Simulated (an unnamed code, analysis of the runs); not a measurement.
# Scatterers in a linear C chain, part 6 of 6

Wanted: T(E), conductance and thermopower of the chain with each of a few defects.

unnamed code; DFT RPBE, plane waves, PAW; relaxation of a chain's period (the session's first sound run).

So far, conductance of the junction (G₀): step 5 (transmission between the leads, 18 atoms, spin none, defect HH set into the …) 0.0267; step 8 (transmission, 16 atoms, spin collinear, defect one C replaced by Cr) 0.883.

## Step 11: Transmission between the leads, 17 atoms, spin none, defect N placed at the side, bridge site

This step: DFT RPBE, plane waves, PAW; transmission of a junction in a chain (unnamed code).

The transmission is computed for this geometry, without spin, unlike the transmission run before.

input.yaml

```yaml
crystal:
  lattice:
    - [7.5, 0.0, 0.0]
    - [0.0, 7.5, 0.0]
    - [0.0, 0.0, 20.5876434934]
  atoms:
    - { symbol: C, position: [0.5, 0.5, 0.0] }
    - { symbol: C, position: [0.5, 0.5, 0.0625] }
    - { symbol: C, position: [0.5, 0.5, 0.125] }
    - { symbol: C, position: [0.5, 0.5, 0.1875] }
    - { symbol: C, position: [0.5, 0.507898057, 0.2507766803] }
    - { symbol: C, position: [0.5, 0.5213940761, 0.3124123541] }
    - { symbol: C, position: [0.5, 0.5484800667, 0.3753179651] }
    - { symbol: C, position: [0.5, 0.5837737079, 0.4354115804] }
    - { symbol: C, position: [0.5, 0.6423033683, 0.4968619844] }
    - { symbol: C, position: [0.5, 0.6395942235, 0.5670464007] }
    - { symbol: C, position: [0.5, 0.577230247, 0.6279508423] }
    - { symbol: C, position: [0.5, 0.5396098827, 0.6879097741] }
    - { symbol: C, position: [0.5, 0.5118633269, 0.750708189] }
    - { symbol: C, position: [0.5, 0.5, 0.8125] }
    - { symbol: C, position: [0.5, 0.5, 0.875] }
    - { symbol: C, position: [0.5, 0.5, 0.9375] }
    - { symbol: "N", position: [0.5, 0.7963491309, 0.5326677706] }
kpoints:
  mp_grid: { grid: [1, 1, 6] }
scf:
  occupations: { method: fermi_dirac, width: 0.05 }
hamiltonian:
  xc: rpbe
output:
  transmission:
    e_range: [-2, 2]
    de: 0.035
    kmesh: [1, 1]
    reduced_basis: true
    leads: [[15, 0]]
  dos: { projected: true, e_range: [-4, 3] }
  write_potential: true
  write_density: true
  volumetric_format: npy
```

Run with:

```console
> dft run input.yaml --threads 4 --pin off --max-ram 8192MiB --backend cpu --events-out ev --progress --plain --runs-dir out
```

Numbers of over 12 decimals in the logs are rounded to 6 here.

The log of the run:

```text
[...]
Crystal: 17 atoms, lattice volume = 1158.055 Å³
Basis set: ecut = 420 eV, 22709 PW (Γ)
Bands: 52, of which v1, the nominal top of the filled ones, is band 35 counted from 1 (34 counted from 0)
Symmetry: 2 space group operations
[...]
k-points: 4 of 6 (time reversal used)
[...]
SCF iter   1: F=—  HF=-4405.544194 eV  |F-HF|=—  |Δ(HF+E_count)|=         —  Δρ=5.32e-3  dr2=7.62e-1  ethr=1.77e-3  ⟨swp⟩=12.8  Hψ=1398  notcnv=0  defer=20
[...]
SCF iter   8: F=-4405.417968 eV  HF=-4405.417968 eV  |F-HF|=3.91e-8  |Δ(HF+E_count)|=   6.34e-7  Δρ=1.36e-6  dr2=1.87e-8  ethr=1.45e-10  ⟨swp⟩=23.8  Hψ=1377  notcnv=0
SCF 1 converged in 8 iterations: F = -4405.417968 eV  dr2 = 1.87e-8
[...]
transmission: 26 of 156 steps passed
transmission: 52 of 156 steps passed
[...]
transmission: 156 of 156 steps passed
[...]
SCF converged after 8 iterations
Free energy (F): -4405.417968 eV
[...]
Internal energy: -4405.388515 eV  (E = F + TS)
E sigma→0 (E₀):  -4405.403241 eV
Entropy (-TS):   -0.029453 eV (-1.733 meV/atom)
Fermi energy:    -3.610133 eV
[...]
--- Band table (eV) ---
  k-point 0: bands = [... 31 lower, -5.5936, -4.4905, -4.0536, -3.8157, -3.0588, -2.5104, -1.2746, -1.2703, ... 13 higher]
  k-point 1: bands = [... 31 lower, -5.4753, -4.6124, -4.1401, -3.7030, -2.9710, -2.5289, -1.3643, -1.3630, ... 13 higher]
  k-point 2: bands = [... 31 lower, -5.2834, -4.8328, -4.3096, -3.5154, -2.8016, -2.5766, -1.5441, -1.5040, ... 13 higher]
  k-point 3: bands = [... 31 lower, -5.1869, -4.9564, -4.4017, -3.4262, -2.7133, -2.6086, -1.6369, -1.5638, ... 13 higher]
--- Transmission ---
  basis      : 497 plane waves across, 26 finite elements along
  points     : 1, standing for a mesh of 1 x 1
  unconverged: the k-mesh may be too coarse, since an axis without vacuum has one point: set a kmesh with more there, and mesh_tolerance
[...]
filled         : 11.1 meV over the level at which it is neutral
    channels       : 2.000000e0 a spin
[...]
junction   : crystal 0 to crystal 0, 0.11 to 19.41 Å
    transmission   : 4.362038e-1 a spin
[...]
conductance    : 5.9910e13 S/m² at 300 K (5.9890e13 on every other energy)
[...]
resistance     : 1.3062e-2 Ω µm² beyond half of each lead's own
```

Elapsed: 23 s, on 4 threads of Arm Neoverse V1, shared host; peak memory 1.3 GiB; 77 s of CPU time.

This step gave:

| Quantity | Value |
| --- | --- |
| energy at zero smearing | -4405.4032 eV |
| transmission at the energy nearest the Fermi level, one spin | 0.4362 |
| step of the lead's Hamiltonian | 7.5 meV |
| conductance of the junction | 0.4349 G₀ |

The transmission, one spin by energy, zero at the Fermi level:

energy (eV), transmission, one spin and a bar from the least value:
```
    -2.00      0.813 ##############################
    -1.90      0.771 ############################
    -1.79      0.732 ##########################
    -1.69      0.699 #########################
    -1.58      0.670 ########################
    -1.48      0.645 ######################
    -1.37      0.624 ######################
    -1.23      0.601 ####################
    -1.12      0.587 ####################
    -1.02      0.574 ###################
    -0.92      0.562 ###################
    -0.81      0.551 ##################
    -0.70      0.540 ##################
    -0.60      0.528 #################
    -0.49      0.516 #################
    -0.39      0.502 ################
    -0.28      0.487 ###############
    -0.18      0.470 ###############
    -0.07      0.450 ##############
    -0.01      0.436 #############
     0.07      0.421 ############
     0.17      0.396 ###########
     0.28      0.370 ##########
     0.38      0.341 #########
     0.48      0.310 #######
     0.59      0.279 ######
     0.69      0.248 #####
     0.80      0.219 ###
     0.91      0.193 ##
     1.01      0.171 #
     1.11      0.155 
     1.22      0.146 
     1.36      0.144 
     1.47      0.151 
     1.57      0.162 #
     1.68      0.178 ##
     1.78      0.197 ##
     1.89      0.218 ###
     1.99      0.239 ####
```

The open channels of the lead, one spin stays at 2 for energy from -2 to 1.99 eV.

Projected DOS an atom over height of the atomic layer and energy from the Fermi level.  broadened by a Gaussian of 0.15 eV, since few k-points sample the long cell.

Values in states/eV, 12 rows by 16 columns, each cell a mean:
```
0.104 0.115 0.142 0.093 0.155 0.101 0.157 0.132 0.334 0.305 0.104 0.172 0.074 0.170 0.071 0.158
0.298 0.305 0.281 0.320 0.277 0.308 0.287 0.308 0.334 0.309 0.326 0.271 0.330 0.265 0.321 0.282
0.126 0.128 0.110 0.140 0.107 0.133 0.111 0.125 0.169 0.149 0.138 0.102 0.148 0.099 0.143 0.109
0.173 0.183 0.173 0.187 0.177 0.184 0.184 0.192 0.273 0.262 0.185 0.188 0.180 0.179 0.176 0.182
0.258 0.259 0.201 0.296 0.181 0.269 0.187 0.232 0.130 0.118 0.276 0.156 0.317 0.154 0.316 0.190
0.257 0.247 0.172 0.300 0.148 0.267 0.158 0.222 0.195 0.180 0.259 0.131 0.324 0.111 0.335 0.147
0.159 0.163 0.189 0.152 0.189 0.161 0.177 0.171 0.141 0.138 0.183 0.164 0.165 0.185 0.143 0.196
0.204 0.230 0.403 0.142 0.400 0.223 0.306 0.277 0.190 0.168 0.305 0.266 0.214 0.409 0.088 0.451
0.236 0.233 0.273 0.218 0.283 0.223 0.262 0.245 0.242 0.226 0.257 0.251 0.219 0.287 0.197 0.282
0.387 0.336 0.143 0.391 0.305 0.205 0.395 0.257 0.259 0.229 0.283 0.397 0.168 0.335 0.371 0.107
0.323 0.297 0.257 0.332 0.305 0.255 0.332 0.286 0.417 0.373 0.291 0.329 0.254 0.308 0.307 0.252
0.250 0.304 0.611 0.489 0.250 0.403 0.563 0.356 0.457 0.399 0.416 0.625 0.374 0.241 0.538 0.607
```
Columns: height of the atomic layer (Å) from 0 to 19.3 (not evenly spaced); rows upwards: energy from the Fermi level (eV) from -3.98 to 1.47.

The conductance is 0.435 G₀, with 2 channels a spin open in the lead. The lead's Hamiltonian steps by 7.5 meV, which the program lets pass, though it counts in the error estimate.

## Step 12: Conductance and thermopower from T(E), 17 atoms

This step: Landauer integrals over the computed T(E), interpolated linearly between its energies (analysis of the runs above).

This step gave:

| Quantity | Value |
| --- | --- |
| conductance at 300 K, interpolated from T(E) | 0.4349 G₀ |
| thermopower at 300 K | 3.535 μV/K |
| Lorenz number over L0 | 0.9972 |

T(E) held rigid; rough near sharp steps of T(E). Conductance at 300 K against shift of the leads' level:

shift of the leads' level (eV), conductance at 300 K (G₀) and a bar from the least value:
```
     -1.6      0.676 ##############################
     -1.4      0.630 ###########################
     -1.2      0.597 ##########################
     -1.0      0.572 ########################
     -0.8      0.550 #######################
     -0.6      0.528 ######################
     -0.4      0.503 ####################
     -0.2      0.473 ##################
      0.0      0.435 ################
      0.2      0.389 ##############
      0.4      0.335 ###########
      0.6      0.276 #######
      0.8      0.219 ####
      1.0      0.173 ##
      1.2      0.148 
      1.4      0.147 
      1.6      0.167 #
```

T(E) held rigid; rough near sharp steps of T(E). The thermopower at 300 K by shift of the leads' level:

```csv
shift of the leads' level (eV),thermopower at 300 K (μV/K)
-1.65,3.00
-1.55,2.69
-1.45,2.39
-1.40,2.24
-1.30,1.98
-1.20,1.76
-1.10,1.59
-1.05,1.52
-0.95,1.43
-0.85,1.40
-0.75,1.43
-0.65,1.52
-0.60,1.59
-0.50,1.76
-0.40,1.99
-0.30,2.28
-0.20,2.63
-0.15,2.83
-0.05,3.28
0.05,3.81
0.15,4.40
0.20,4.73
0.30,5.45
0.40,6.23
0.50,7.04
0.60,7.83
0.65,8.19
0.75,8.73
0.85,8.87
0.95,8.37
1.05,7.01
1.10,5.99
1.20,3.34
1.30,0.261
1.40,-2.64
1.45,-3.87
1.55,-5.69
1.65,-6.68
```

The two levels move by half the bias each and T(E) is held rigid. Current from the zero-bias T(E) against bias:

| bias (V) | current from the zero-bias T(E) (μA) |
| --- | --- |
| 0.000 | 0 |
| 0.100 | 3.37 |
| 0.200 | 6.73 |
| 0.300 | 10.1 |
| 0.400 | 13.4 |
| 0.500 | 16.8 |
| 0.600 | 20.1 |
| 0.700 | 23.4 |
| 0.800 | 26.6 |
| 0.900 | 29.9 |
| 1.000 | 33.1 |
| 1.100 | 36.2 |
| 1.200 | 39.4 |
| 1.300 | 42.5 |
| 1.400 | 45.5 |
| 1.500 | 48.6 |
| 1.600 | 51.5 |
| 1.700 | 54.5 |
| 1.800 | 57.4 |
| 1.900 | 60.4 |
| 2.000 | 63.3 |

The thermopower is 3.53 μV/K. The Lorenz ratio is 1.00, where the Wiedemann-Franz law gives 1. Moving the level by up to 0.1 eV either way gives 3.0 to 4.1 μV/K.

## Step 13: The same system on other settings: output.transmission.reduced_basis = false

This step: DFT RPBE, plane waves, PAW; transmission of a junction in a chain; changed: output.transmission.reduced_basis = false (unnamed code).

System of this step: linear C chain, HH set into the chain. The cell holds 18 atoms: 16 C and 2 H. Its edges and angles: a = 7.500 Å, b = 7.500 Å, c = 22.057 Å, α = 90.0°, β = 90.0°, γ = 90.0°. Regions: held atoms, 7 atoms (7 C); free atoms, 11 atoms (9 C and 2 H). Vacuum lies along a and b. The structure's axis is c.

The atoms of the transmission run (HH set into the chain) are kept and the input is varied, to see whether the result depends on it. The ELF is not written this time.

input.yaml

```yaml
crystal:
  lattice:
    - [7.5, 0.0, 0.0]
    - [0.0, 7.5, 0.0]
    - [0.0, 0.0, 22.0570434934]
  atoms:
    - { symbol: C, position: [0.5, 0.5, 0.0] }
    - { symbol: C, position: [0.5, 0.5, 0.058336364] }
    - { symbol: C, position: [0.5, 0.5, 0.116672728] }
    - { symbol: C, position: [0.5, 0.5, 0.175009092] }
    - { symbol: C, position: [0.5, 0.5, 0.2306014756] }
    - { symbol: C, position: [0.5, 0.5, 0.2887771001] }
    - { symbol: C, position: [0.5, 0.5, 0.3440014754] }
    - { symbol: C, position: [0.5, 0.5, 0.4028740353] }
    - { symbol: C, position: [0.5, 0.5, 0.4573356246] }
    - { symbol: C, position: [0.5, 0.5, 0.5984360728] }
    - { symbol: C, position: [0.5, 0.5, 0.6529373757] }
    - { symbol: C, position: [0.5, 0.5, 0.7117266239] }
    - { symbol: C, position: [0.5, 0.5, 0.7670830037] }
    - { symbol: C, position: [0.5, 0.5, 0.824990908] }
    - { symbol: C, position: [0.5, 0.5, 0.883327272] }
    - { symbol: C, position: [0.5, 0.5, 0.941663636] }
    - { symbol: H, position: [0.5, 0.5, 0.5034501959] }
    - { symbol: H, position: [0.5, 0.5, 0.5523246228] }
kpoints:
  mp_grid: { grid: [1, 1, 6] }
scf:
  occupations: { method: fermi_dirac, width: 0.05 }
hamiltonian:
  xc: rpbe
output:
  transmission:
    e_range: [-2, 2]
    de: 0.035
    kmesh: [1, 1]
    reduced_basis: false
    leads: [[15, 0]]
  dos: { projected: true, e_range: [-4, 3] }
  write_potential: true
  write_density: true
  volumetric_format: npy
```

The log of the run:

```text
[...]
Crystal: 18 atoms, lattice volume = 1240.709 Å³
Basis set: ecut = 420 eV, 24257 PW (Γ)
Bands: 51, of which v1, the nominal top of the filled ones, is band 33 counted from 1 (32 counted from 0)
Symmetry: 8 space group operations
[...]
k-points: 4 of 6 (time reversal used)
[...]
SCF iter   1: F=—  HF=-4051.547750 eV  |F-HF|=—  |Δ(HF+E_count)|=         —  Δρ=4.19e-3  dr2=2.52e-1  ethr=1.77e-3  ⟨swp⟩=13.2  Hψ=1452  notcnv=0  defer=20
[...]
SCF iter  12: F=-4051.465782 eV  HF=-4051.465782 eV  |F-HF|=3.54e-8  |Δ(HF+E_count)|=   2.29e-7  Δρ=1.45e-6  dr2=3.51e-8  ethr=1.52e-10  ⟨swp⟩=24.2  Hψ=1240  notcnv=0
SCF 1 converged in 12 iterations: F = -4051.465782 eV  dr2 = 3.51e-8
[...]
transmission: 6 of 30 steps passed
transmission: 10 of 30 steps passed
[...]
transmission: 30 of 30 steps passed
[...]
SCF converged after 12 iterations
Free energy (F): -4051.465782 eV
[...]
Internal energy: -4051.465775 eV  (E = F + TS)
E sigma→0 (E₀):  -4051.465779 eV
Entropy (-TS):   -0.000007 eV (-0.000 meV/atom)
Fermi energy:    -3.640110 eV
[...]
--- Band table (eV) ---
  k-point 0: bands = [... 29 lower, -5.5424, -5.5424, -4.2861, -4.2861, -3.0042, -3.0042, -1.3622, -1.3622, ... 14 higher]
  k-point 1: bands = [... 29 lower, -5.5240, -5.5240, -4.3082, -4.3082, -2.9731, -2.9731, -1.4229, -1.4229, ... 14 higher]
  k-point 2: bands = [... 29 lower, -5.4873, -5.4873, -4.3519, -4.3519, -2.9093, -2.9093, -1.5339, -1.5339, ... 14 higher]
  k-point 3: bands = [... 29 lower, -5.4689, -5.4689, -4.3735, -4.3735, -2.8763, -2.8763, -1.5865, -1.5865, ... 14 higher]
--- Transmission ---
  basis      : 497 plane waves across, 30 finite elements along
  points     : 1, standing for a mesh of 1 x 1
[...]
filled         : 38.7 meV under the level at which it is neutral
    channels       : 2.000000e0 a spin
[...]
junction   : crystal 0 to crystal 0, -0.11 to 20.66 Å
    transmission   : 2.667059e-2 a spin
    conductance    : 3.6816e12 S/m² at 300 K (3.6825e12 on every other energy)
[...]
resistance     : 2.6799e-1 Ω µm² beyond half of each lead's own
```

The job ended after 4.3 min (4 threads; peak memory 2.9 GiB).

This step gave:

```yaml
transmission_at_the_energy_nearest_the_fermi_level_one_spin: 0.02667
step_of_the_lead_s_hamiltonian: 5.8 meV
conductance_of_the_junction: 0.02673 G₀
```

Table of transmission, one spin by energy, zero at the Fermi level:

```
energy (eV)  transmission, one spin
      -2.00                  0.0264
      -1.90                  0.0255
      -1.79                  0.0247
      -1.69                  0.0239
      -1.58                  0.0232
      -1.48                  0.0226
      -1.37                  0.0222
      -1.23                  0.0218
      -1.12                  0.0217
      -1.02                  0.0217
      -0.92                  0.0219
      -0.81                  0.0221
      -0.70                  0.0224
      -0.60                  0.0228
      -0.49                  0.0233
      -0.39                  0.0239
      -0.28                  0.0245
      -0.18                  0.0252
      -0.07                  0.0261
      -0.01                  0.0267
       0.07                  0.0273
       0.17                  0.0284
       0.28                  0.0297
       0.38                  0.0311
       0.48                  0.0327
       0.59                  0.0345
       0.69                  0.0366
       0.80                  0.0390
       0.91                  0.0418
       1.01                  0.0449
       1.11                  0.0485
       1.22                  0.0527
       1.36                  0.0592
       1.47                  0.0649
       1.57                  0.0713
       1.68                  0.0786
       1.78                  0.0869
       1.89                  0.0961
       1.99                   0.106
```

The open channels of the lead, one spin stays at 2 for energy from -2 to 1.99 eV.

It took 4.3 min against 24 s for the run it varies, and the conductance is 0.0267 G₀ against 0.0267 G₀.

The transmission at the energy nearest the Fermi level, one spin, channels at the energy nearest the Fermi level, one spin, step of the lead's Hamiltonian and conductance of the junction stay within 0.2 % plus 0.001 of the run it varies.

## Step 14: Outcome

| Property | Result |
| --- | --- |
| conductance of the perfect wire | 2.00 G₀ |
| conductance, HH set into the chain | 0.0267 G₀ |
| thermopower, HH set into the chain | -2.50 μV/K |
| conductance, one C replaced by Cr | 0.883 G₀ |
| thermopower, one C replaced by Cr | 3.86 μV/K |
| spin polarisation of T at the Fermi level, one C replaced by Cr | 86.5 % |
| conductance, N placed at the side, bridge site | 0.435 G₀ |
| thermopower, N placed at the side, bridge site | 3.53 μV/K |

The lowest conductance comes with HH set into the chain (0.0267 G₀) and the highest with one C replaced by Cr (0.883 G₀). With HH set into the chain, 1 % of the conductance of that run's own lead (2.00 G₀) is left, so it blocks most of the current. With one C replaced by Cr, 44 % of the conductance of that run's own lead (2.00 G₀) is left. With N placed at the side, bridge site, 22 % of the conductance of that run's own lead (2.00 G₀) is left, so it blocks most of the current. Transport is coherent and elastic here: the atoms are frozen, so scattering by vibrations plays no part. With N placed at the side, bridge site several atoms of the wire itself moved far in the relaxation, so the changed stretch between the held leads may scatter as well as the defect. Adsorbates are named by the site where they were placed; the distances after each relaxation show where they ended. The free region is short: held atoms still bear up to 4.7 eV/Å after a relaxation, and in that cell it isn't centred on the defect. No search over magnetic orders was made; another may lie lower. In 1 run the program finds the step of the lead's Hamiltonian too large, so longer leads may change the transmission. A cell with an odd number of electrons ran without spin; a level of the scatterer near the Fermi level could split if spin were allowed. The program marked the mesh across the current as unconverged: one point across may be too few, as where atoms come near their images or a face has no vacuum. The lead's cell of one atom keeps the chain straight and evenly spaced; a zigzag or dimerised form may lie lower.

[Logs are printed without paths, hosts, clocks, repeated set-up lines and the standing remarks that a program may print on its own settings, such as how far it seeks lower states.]

[Hosts, paths, dates, database ids (printed as entryN), source tags and the programs' standing remarks are cut or masked in the printed files.]
